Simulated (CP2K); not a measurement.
**Core excitations of phosphorus pentafluoride**

Wanted: line positions and strengths at the F K edge of phosphorus pentafluoride.

Main program and level: CP2K 2026.2; linear-response TDDFT with core-valence separation, all-electron GAPW.

Report form: the programs' logs are mostly left out.

### Step 1. The structure

Bond lengths: F1–P2 1.580 Å, P2–F3 1.580 Å, P2–F4 1.580 Å, P2–F5 1.580 Å, P2–F6 1.580 Å. Angles: F1–P2–F3 180.0°, F1–P2–F4 90.0°, F1–P2–F5 90.0°, F1–P2–F6 90.0°, F3–P2–F4 90.0°, F3–P2–F5 90.0°, F3–P2–F6 90.0°, F4–P2–F5 120.0°, F4–P2–F6 120.0°, F5–P2–F6 120.0°.

### Step 2. Geometry

The start structure is a rough guess, built from the bonding pattern.

run.inp

```
&GLOBAL
  PROJECT mol
  RUN_TYPE GEO_OPT
  PRINT_LEVEL LOW
  PREFERRED_DIAG_LIBRARY SCALAPACK
&END GLOBAL
&MOTION
  &GEO_OPT
    OPTIMIZER BFGS
    MAX_ITER 60
    MAX_FORCE 6.0E-4
    MAX_DR 6.0E-3
    RMS_DR 3.0E-3
  &END GEO_OPT
&END MOTION
&FORCE_EVAL
  &DFT
    BASIS_SET_FILE_NAME BASIS_MOLOPT_UZH
    POTENTIAL_FILE_NAME POTENTIAL_UZH
    CHARGE 0
    &MGRID
      CUTOFF 320
      REL_CUTOFF 40
    &END MGRID
    &SCF
      EPS_SCF 1.0E-6
      MAX_SCF 60
    &END SCF
    &XC
      &XC_FUNCTIONAL PBE
      &END XC_FUNCTIONAL
    &END XC
  &END DFT
  &SUBSYS
    &CELL
      ABC 11 11 11
      PERIODIC XYZ
    &END CELL
    &TOPOLOGY
      &CENTER_COORDINATES
      &END CENTER_COORDINATES
    &END TOPOLOGY
    &COORD
      F     0.000000    0.000000    1.580000
      P     0.000000    0.000000    0.000000
      F     0.000000    0.000000   -1.580000
      F     1.580000    0.000000    0.000000
      F    -0.790000    1.368300    0.000000
      F    -0.790000   -1.368300    0.000000
    &END COORD
    &KIND F
      BASIS_SET TZV2P-MOLOPT-PBE-GTH-q7
      POTENTIAL GTH-PBE-q7
    &END KIND
    &KIND P
      BASIS_SET TZV2P-MOLOPT-PBE-GTH-q5
      POTENTIAL GTH-PBE-q5
    &END KIND
  &END SUBSYS
&END FORCE_EVAL
```

Started as:

```sh
OMP_NUM_THREADS=2 cp2k.psmp -i run.inp -o run.out
```

Elapsed: 45 s, on 2 threads of Arm Neoverse V2, shared host; peak memory 0.75 GiB.

The optimisation converged. Bond lengths (Å): F1–P2 1.588, P2–F3 1.588, P2–F4 1.571, P2–F5 1.571, P2–F6 1.571.

### Step 3. F K edge, PBEh(45%), aug-cc-pVDZ

One atom of each bonding pattern is excited: F1 (bonded to P), counted 2 times and F4 (bonded to P), counted 3 times.

run.inp

```
&GLOBAL
  PROJECT mol
  RUN_TYPE ENERGY
  PRINT_LEVEL LOW
  PREFERRED_DIAG_LIBRARY SCALAPACK
&END GLOBAL
&FORCE_EVAL
  &DFT
    BASIS_SET_FILE_NAME EMSL_BASIS_SETS
    POTENTIAL_FILE_NAME POTENTIAL
    AUTO_BASIS RI_XAS MEDIUM
    CHARGE 0
    &MGRID
      CUTOFF 300
      REL_CUTOFF 50
      NGRIDS 5
    &END MGRID
    &QS
      METHOD GAPW
    &END QS
    &POISSON
      PERIODIC NONE
      PSOLVER WAVELET
    &END POISSON
    &SCF
      SCF_GUESS ATOMIC
      EPS_SCF 1.0E-07
      MAX_SCF 60
    &END SCF
    &XC
      &XC_FUNCTIONAL
        &HYB_GGA_XC_PBEH
          _BETA 0.45
        &END HYB_GGA_XC_PBEH
      &END XC_FUNCTIONAL
      &HF
        FRACTION 0.45
        &MEMORY
          MAX_MEMORY 3000
        &END MEMORY
      &END HF
    &END XC
    &XAS_TDP
      &DONOR_STATES
        DEFINE_EXCITED BY_INDEX
        ATOM_LIST 1 4
        STATE_TYPES 1s 1s
        N_SEARCH 10
        LOCALIZE
      &END DONOR_STATES
      TAMM_DANCOFF T
      N_EXCITED 30
      GRID F 150 200
      &KERNEL
        RI_REGION 3
        &XC_FUNCTIONAL
          &HYB_GGA_XC_PBEH
            _BETA 0.45
          &END HYB_GGA_XC_PBEH
        &END XC_FUNCTIONAL
        &EXACT_EXCHANGE
          FRACTION 0.45
        &END EXACT_EXCHANGE
      &END KERNEL
    &END XAS_TDP
    &LOCALIZE
    &END LOCALIZE
  &END DFT
  &SUBSYS
    &CELL
      ABC 12 12 12
      PERIODIC NONE
    &END CELL
    &TOPOLOGY
      &CENTER_COORDINATES
      &END CENTER_COORDINATES
    &END TOPOLOGY
    &COORD
      F     0.009796   -0.000000    1.587762
      P    -0.000062    0.000000    0.000000
      F     0.009797    0.000000   -1.587762
      F     1.570495   -0.000000   -0.000000
      F    -0.795013    1.354903   -0.000000
      F    -0.795013   -1.354903   -0.000000
    &END COORD
    &KIND F
      BASIS_SET aug-cc-pVDZ
      POTENTIAL ALL
    &END KIND
    &KIND P
      BASIS_SET aug-cc-pVDZ
      POTENTIAL ALL
    &END KIND
  &END SUBSYS
&END FORCE_EVAL
```

It took 34 s on 2 threads; peak memory 1.4 GiB; 58 s of CPU time.

142 basis functions. The leading line of an atom is its first one with 35 % of the strongest within 2.5 eV of its lowest line over the strength cut. The first lines with a strength over 0.0015, states within 0.01 eV together:

```csv
atom,energy (eV),states,"strength, one atom"
"F1 (bonded to P), 2 alike",682.78,1,0.0199
,685.56,1,0.0081
,685.64,1,0.0078
,685.71,1,0.0079
,686.69,1,0.0019
,689.12,2,0.0116
,689.79,1,0.0070
"F4 (bonded to P), 3 alike",683.03,1,0.0273
,685.45,1,0.0199
,686.55,1,0.0088
,687.40,1,0.0036
,689.84,1,0.0036
,690.13,1,0.0060
,691.25,1,0.0044
```

On this uncorrected scale the thresholds (GW2X ionisation energy less its shift, from the run below) lie at F1 686.9 and F4 687.9 eV; lines above them are discretised continuum.

Broadened with Gaussians of full width 0.5 eV, alike atoms added (oscillator strength per eV; rows of zeros left out):

```csv
E (eV),sum,F1,F4
682.25,0.004,0.003,0.000
682.50,0.038,0.031,0.007
682.75,0.136,0.073,0.063
683.00,0.195,0.044,0.151
683.25,0.099,0.007,0.092
683.50,0.015,0.000,0.014
683.75,0.001,0.000,0.001
684.75,0.001,0.000,0.001
685.00,0.014,0.001,0.013
685.25,0.092,0.019,0.073
685.50,0.179,0.071,0.108
685.75,0.115,0.075,0.041
686.00,0.028,0.023,0.006
686.25,0.021,0.003,0.018
686.50,0.053,0.005,0.048
686.75,0.042,0.008,0.034
687.00,0.021,0.006,0.014
687.25,0.025,0.005,0.020
687.50,0.021,0.001,0.020
687.75,0.008,0.000,0.008
688.00,0.002,0.000,0.002
688.25,0.001,0.000,0.001
688.50,0.004,0.002,0.002
688.75,0.014,0.013,0.002
689.00,0.039,0.038,0.001
689.25,0.039,0.038,0.001
689.50,0.031,0.020,0.011
689.75,0.059,0.026,0.033
690.00,0.062,0.016,0.046
690.25,0.035,0.003,0.032
690.50,0.008,0.000,0.008
690.75,0.002,0.000,0.002
691.00,0.016,0.003,0.013
691.25,0.048,0.023,0.025
691.50,0.065,0.052,0.013
691.75,0.049,0.047,0.002
692.00,0.021,0.016,0.005
692.25,0.025,0.004,0.021
692.50,0.038,0.006,0.032
692.75,0.028,0.004,0.024
693.00,0.013,0.001,0.013
693.25,0.007,0.000,0.007
693.50,0.002,0.000,0.002
693.75,0.003,0.001,0.002
694.00,0.014,0.010,0.004
694.25,0.030,0.028,0.002
694.50,0.021,0.019,0.002
694.75,0.005,0.003,0.001
695.00,0.004,0.000,0.004
695.25,0.021,0.001,0.020
695.50,0.035,0.002,0.033
695.75,0.021,0.001,0.019
696.00,0.007,0.000,0.006
696.25,0.001,0.000,0.001
696.50,0.002,0.001,0.001
```

### Step 4. GW2X correction, F K edge

Changed: GW2X switched on. The orbitals of the earlier run with this functional and basis are copied in, so most of the SCF is skipped.

Changes to run.inp since step 3:

```diff
@@ -25,3 +25,3 @@
     &SCF
-      SCF_GUESS ATOMIC
+      SCF_GUESS RESTART
       EPS_SCF 1.0E-07
@@ -64,2 +64,4 @@
       &END KERNEL
+      &GW2X
+      &END GW2X
     &END XAS_TDP
```

The job ended after 16 s (2 threads; peak memory 1.4 GiB).

The closing ENERGY line (-838.096 Ha) differs from the SCF total energy (-840.187 Ha); it is printed after the GW2X step and isn't used here.

Against PBEh(45%) in aug-cc-pVDZ, the leading lines move by +6.53 eV (F1, to 689.31) and +6.47 eV (F4, to 689.50).

```csv
atom,GW2X shift (eV),core ionisation energy (eV),leading line (eV),term value (eV)
F1,6.52,693.40,689.31,4.09
F4,6.46,694.33,689.50,4.83
```

### Step 5. Another functional, F K edge

Changed: functional from PBEh(45%) to PBEh(60%).

Changes to run.inp since step 3:

```diff
@@ -32,3 +32,3 @@
         &HYB_GGA_XC_PBEH
-          _BETA 0.45
+          _BETA 0.60
         &END HYB_GGA_XC_PBEH
@@ -36,3 +36,3 @@
       &HF
-        FRACTION 0.45
+        FRACTION 0.6
         &MEMORY
@@ -57,3 +57,3 @@
           &HYB_GGA_XC_PBEH
-            _BETA 0.45
+            _BETA 0.60
           &END HYB_GGA_XC_PBEH
@@ -61,3 +61,3 @@
         &EXACT_EXCHANGE
-          FRACTION 0.45
+          FRACTION 0.6
         &END EXACT_EXCHANGE
```

Run time: 34 s. Hardware: 2 threads; peak memory 1.4 GiB; 57 s of CPU time.

Against PBEh(45%) in aug-cc-pVDZ, the leading lines move by +7.09 eV (F1, to 689.87) and +6.78 eV (F4, to 689.81); the strength of F1's goes from 0.0199 to 0.0279. The next line of F1 over the strength cut lies 3.38 eV higher, against 2.78.

### Step 6. GW2X on another functional, F K edge

Changed: functional from PBEh(45%) to PBEh(60%) and GW2X switched on. The orbitals of the earlier run with this functional and basis are copied in, so most of the SCF is skipped.

Changes to run.inp since step 3:

```diff
@@ -25,3 +25,3 @@
     &SCF
-      SCF_GUESS ATOMIC
+      SCF_GUESS RESTART
       EPS_SCF 1.0E-07
@@ -32,3 +32,3 @@
         &HYB_GGA_XC_PBEH
-          _BETA 0.45
+          _BETA 0.60
         &END HYB_GGA_XC_PBEH
@@ -36,3 +36,3 @@
       &HF
-        FRACTION 0.45
+        FRACTION 0.6
         &MEMORY
@@ -57,3 +57,3 @@
           &HYB_GGA_XC_PBEH
-            _BETA 0.45
+            _BETA 0.60
           &END HYB_GGA_XC_PBEH
@@ -61,5 +61,7 @@
         &EXACT_EXCHANGE
-          FRACTION 0.45
+          FRACTION 0.6
         &END EXACT_EXCHANGE
       &END KERNEL
+      &GW2X
+      &END GW2X
     &END XAS_TDP
```

Wall time 16 s (2 threads); peak memory 1.4 GiB.

The closing ENERGY line (-838.105 Ha) differs from the SCF total energy (-840.212 Ha); it is printed after the GW2X step and isn't used here.

Against PBEh(45%) in aug-cc-pVDZ, the leading lines move by +5.27 eV (F1, to 688.05) and +4.89 eV (F4, to 687.92). The next line of F1 over the strength cut lies 3.38 eV higher, against 2.78.

```csv
atom,GW2X shift (eV),core ionisation energy (eV),leading line (eV),term value (eV)
F1,-1.82,693.44,688.05,5.39
F4,-1.88,694.40,687.92,6.48
```

### Step 7. The F K edge level by level

```csv
level,exact exchange (%),F1 (eV),F4 (eV)
PBEh(45%),45,682.78,683.03
PBEh(60%),60,689.87,689.81
PBEh(45%) + GW2X,45,689.31,689.50
PBEh(60%) + GW2X,60,688.05,687.92
```

Leading lines.

### Step 8. Summary of results

```yaml
f_1s_ionisation_energy_pbeh_45_gw2x: F1 693.40 and F4 694.33 eV
f_k_edge_leading_lines_pbeh_45_gw2x: F1 689.31 eV and F4 689.50 eV
```

**Reading.** With GW2X the ionisation energy of F1 follows the functional less (693.40 and 693.44 eV) than the term value does (4.09 and 5.39 eV). At the F K edge the leading line of F1 moves from 682.8 eV (PBEh(45%)) to 689.9 eV (PBEh(60%)); with GW2X it lies at 689.3 eV (PBEh(45%)) and 688.0 eV (PBEh(60%)). At PBEh(45%) + GW2X the leading lines run from F1 (bonded to P) to F4 (bonded to P) over 0.19 eV. Runs at the P K edge aren't shown: these contracted bases don't describe a second-row 1s level, and GW2X moved it by tens of eV. Lines are vertical, at one geometry, with no vibrational structure. GW2X ionisation energies and lines can be off by 1 to 2 eV either way, and a good line position may hide errors that cancel. These values hold no scalar relativity, about 0.7 eV for F 1s. Rydberg lines, and the discretised continuum above threshold, depend on the basis and the box.

[Logs are printed without paths, hosts, clocks, repeated set-up lines and the standing remarks that a program may print on its own settings, such as how far it seeks lower states.]

[Hosts, paths, dates, database ids (printed as entryN), source tags and the programs' standing remarks are cut or masked in the printed files.]
